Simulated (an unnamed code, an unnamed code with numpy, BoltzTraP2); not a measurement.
# Strain and the band edges of Ba2TeS (invented, CuAu-ordered zincblende type), part 2 of 2

Aim: how do the band edges of Ba2TeS (invented, CuAu-ordered zincblende type) move and split under small strains? The cell was relaxed beforehand at this level; its volume lies 9.2 % under that of the starting entry.

unnamed code; DFT PBE, scalar-relativistic, plane waves, PAW.

So far. Step 5 (Strained cell: uniform, -0.5 %): The pressure is 0.35 GPa.

### 8. Strained cell: along z, +0.5 % (continued)

From the run's Fermi level; bands 1 to 21 are filled. Levels at the listed points:

| k1 | k2 | k3 | band 19 (eV) | band 20 (eV) | band 21 (eV) | band 22 (eV) | band 23 (eV) | band 24 (eV) |
| --- | --- | --- | --- | --- | --- | --- | --- | --- |
| 0 | 0 | 0 | -1.787 | -1.118 | -1.118 | 1.118 | 2 | 2.878 |
| 0.5 | 0.5 | 0.5 | -1.583 | -1.373 | -1.239 | 1.677 | 2.056 | 2.576 |
| 0 | 0 | 0 | -1.787 | -1.118 | -1.118 | 1.118 | 2 | 2.878 |

### 9. Strained cell: along z, -0.5 %

The opposite sign, so that central differences cancel the even orders.

The cell differs from the one that the last finished run ended in (c 7.421 → 7.348 Å).

Input file input.yaml:

```yaml
crystal:
  lattice:
    - [5.2513255537, 0.0, 0.0]
    - [0.0, 5.2513255537, 0.0]
    - [0.0, 0.0, 7.3475470221]
  atoms:
    - { symbol: S, position: [0.0, 0.0, 0.0] }
    - { symbol: Te, position: [0.5, 0.5, 0.5] }
    - { symbol: Ba, position: [0.0, 0.5, 0.2171703139] }
    - { symbol: Ba, position: [0.5, 0.0, 0.7828296861] }
kpoints:
  mp_grid: { grid: [4, 4, 4] }
hamiltonian:
  xc: pbe
scf:
  occupations: { method: gaussian, width: 0.01 }
  n_extra_bands: 8
output:
  forces: true
  stress: true
  eigenvalues: true
  eigenstates: { kpoints: [[0.0, 0.0, 0.0], [0.5, 0.5, 0.5], [0.0, 0.0, 0.0]] }
  write_potential: true
  volumetric_format: npy
relax:
  adjacent_minimum: "off"
  f_tol: 0.002
  max_steps: 30
```

Started as:

```sh
$ dft run input.yaml --threads 2 --pin off --max-ram 5120MiB --backend cpu --events-out ev --progress --plain --runs-dir out
```

Numbers of over 12 decimals in the logs are rounded to 6 here.

Log:

```text
[...]
Crystal: 4 atoms, lattice volume = 202.619 Å³
Basis set: ecut = 420 eV, 3945 PW (Γ), exchange–correlation on 72×72×100 points (8 copies of the dense FFT grid, shifted against one another)
Bands: 29, of which v1, the nominal top of the filled ones, is band 21 counted from 1 (20 counted from 0)
Symmetry: 8 space group operations
[...]
k-point 17: bands = [... 17 lower, 2.8999, 2.8999, 3.1268, 3.2590, 6.1650, 6.5469, 7.0652, 7.0652, ... 4 higher]
--- Relaxed structure (3 steps of the walk, 3 accepted, 0 SCFs on fresh bases) ---
  F+E_penalty+E_count = -19787.93733884 eV   max|allowed force component| = 1.107e-4 eV/Å
  atoms:
    - { symbol: S, position: [0, 0.0, 0.0] }
    - { symbol: Te, position: [0.5, 0.5, 0.5] }
    - { symbol: Ba, position: [0, 0.5, 0.216906] }
    - { symbol: Ba, position: [0.5, 0.0, 0.783094] }
[key lines of the parts left out:]
SCF converged after 5 iterations
Free energy (F): -19787.937339 eV
Fermi energy:    4.493620 eV
P = ⅓ Tr σ = 0.1108 GPa (1.108 kbar)
```

Elapsed: 14 s, on 2 threads of Arm Neoverse V2, shared host; peak memory 0.45 GiB; 28 s of CPU time.

From the run's Fermi level; bands 1 to 21 are filled. Levels at the listed points:

| k1 | k2 | k3 | band 19 (eV) | band 20 (eV) | band 21 (eV) | band 22 (eV) | band 23 (eV) | band 24 (eV) |
| --- | --- | --- | --- | --- | --- | --- | --- | --- |
| 0 | 0 | 0 | -1.798 | -1.13 | -1.13 | 1.13 | 2.006 | 2.898 |
| 0.5 | 0.5 | 0.5 | -1.594 | -1.367 | -1.235 | 1.671 | 2.053 | 2.571 |
| 0 | 0 | 0 | -1.798 | -1.13 | -1.13 | 1.13 | 2.006 | 2.898 |

### 10. Deformation potentials

Levels of different cells share no zero. Differences between bands need none; single edges are taken against the potential at the nuclei and a deep semicore band.

This step: DFT PBE, scalar-relativistic, plane waves, PAW (unnamed code with numpy post-processing).

This step gave:

| Quantity | Value |
| --- | --- |
| modulus for uniform scaling (Voigt) | 22.6 GPa |
| conduction volume potential | -1.225 eV, from the deepest semicore band |
| valence volume potential | -0.289 eV, from the deepest semicore band |
| longitudinal constants | 29.2, 29.2, 22.9 GPa, along x, y and z of the run's Cartesian frame, ions relaxed |
| effective acoustic potentials | 1.59, 0.97 eV, electrons and holes, as the scattering model takes them: the volume part, with a shear part where a uniaxial potential or b and d were obtained; below cubic symmetry the r.m.s. over the strain directions that were run, each counted once |
| bulk modulus | 22.4 GPa |
| volume deformation potential of the gap | -0.936 eV, dE_gap/dlnV |
| pressure coefficient of the gap | 68.3 meV/GPa |

Central differences at +-0.005; hydro per unit volume strain; mean over a degenerate set; potential at the nuclei: smooth potential under a Gaussian of 0.2 Å, mean over atoms; neither reference gives absolute potentials. Deformation, by row:

| strain | band | point | kx (Å⁻¹) | ky (Å⁻¹) | kz (Å⁻¹) | dE/d(strain), from the electrostatic potential at the nuclei (eV) | the same from the deepest semicore band (eV) | lowest branch less the mean (eV) | highest branch less the mean (eV) |
| --- | --- | --- | --- | --- | --- | --- | --- | --- | --- |
| hydro | conduction | Γ | 0 | 0 | 0 | 0.683 | -1.225 | - | - |
| hydro | conduction | A | -0.598 | -0.598 | -0.425 | 1.496 | -0.412 | - | - |
| hydro | valence | Γ | 0 | 0 | 0 | 1.619 | -0.289 | 0 | 0 |
| xx | conduction | Γ | 0 | 0 | 0 | 0.893 | -0.79 | - | - |
| xx | conduction | A | -0.598 | -0.598 | -0.425 | 1.249 | -0.433 | - | - |
| xx | valence | Γ | 0 | 0 | 0 | 1.08 | -0.602 | -1.189 | 1.189 |
| zz | conduction | Γ | 0 | 0 | 0 | 0.26 | -2.1 | - | - |
| zz | conduction | A | -0.598 | -0.598 | -0.425 | 1.986 | -0.374 | - | - |
| zz | valence | Γ | 0 | 0 | 0 | 2.699 | 0.339 | 0 | 0 |

One per cent more volume, by uniform scaling, moves the gap of 2.25 eV by -9 meV.

### 11. What came out

| Property | Result |
| --- | --- |
| modulus for uniform scaling (Voigt) | 22.6 GPa |
| conduction volume potential | -1.225 eV, from the deepest semicore band |
| valence volume potential | -0.289 eV, from the deepest semicore band |
| longitudinal constants | 29.2, 29.2, 22.9 GPa, along x, y and z of the run's Cartesian frame, ions relaxed |
| effective acoustic potentials | 1.59, 0.97 eV, electrons and holes, as the scattering model takes them: the volume part, with a shear part where a uniaxial potential or b and d were obtained; below cubic symmetry the r.m.s. over the strain directions that were run, each counted once |
| bulk modulus | 22.4 GPa |
| volume deformation potential of the gap | -0.936 eV, dE_gap/dlnV |
| pressure coefficient of the gap | 68.3 meV/GPa |

The gap changes by -0.94 eV per unit of uniform volume strain, and by 68 meV per GPa of hydrostatic pressure. Uniform shrinking of the cell opens the gap. Pressure strains the axes unevenly, so the pressure coefficient follows from the strain along each axis and is not the volume potential over the bulk modulus. Differences between bands need no reference. Shifts of a single edge depend on the reference, and neither one used here is absolute. Spin–orbit coupling is left out, which can shift and split bands of the heavier elements. The structure was built on a prototype and is not known to exist; its stability against other structures was not tested. Below cubic symmetry pressure strains the axes unequally, so the pressure coefficient is built from the potentials along the axes and differs from −a/B.

[Launcher and loader lines and one remark on files are left out of these logs.]

[Logs are printed without paths, hosts, clocks, repeated set-up lines and the standing remarks that a program may print on its own settings, such as how far it seeks lower states.]

[Hosts, paths, dates, database ids (printed as entryN), source tags and the programs' standing remarks are cut or masked in the printed files.]
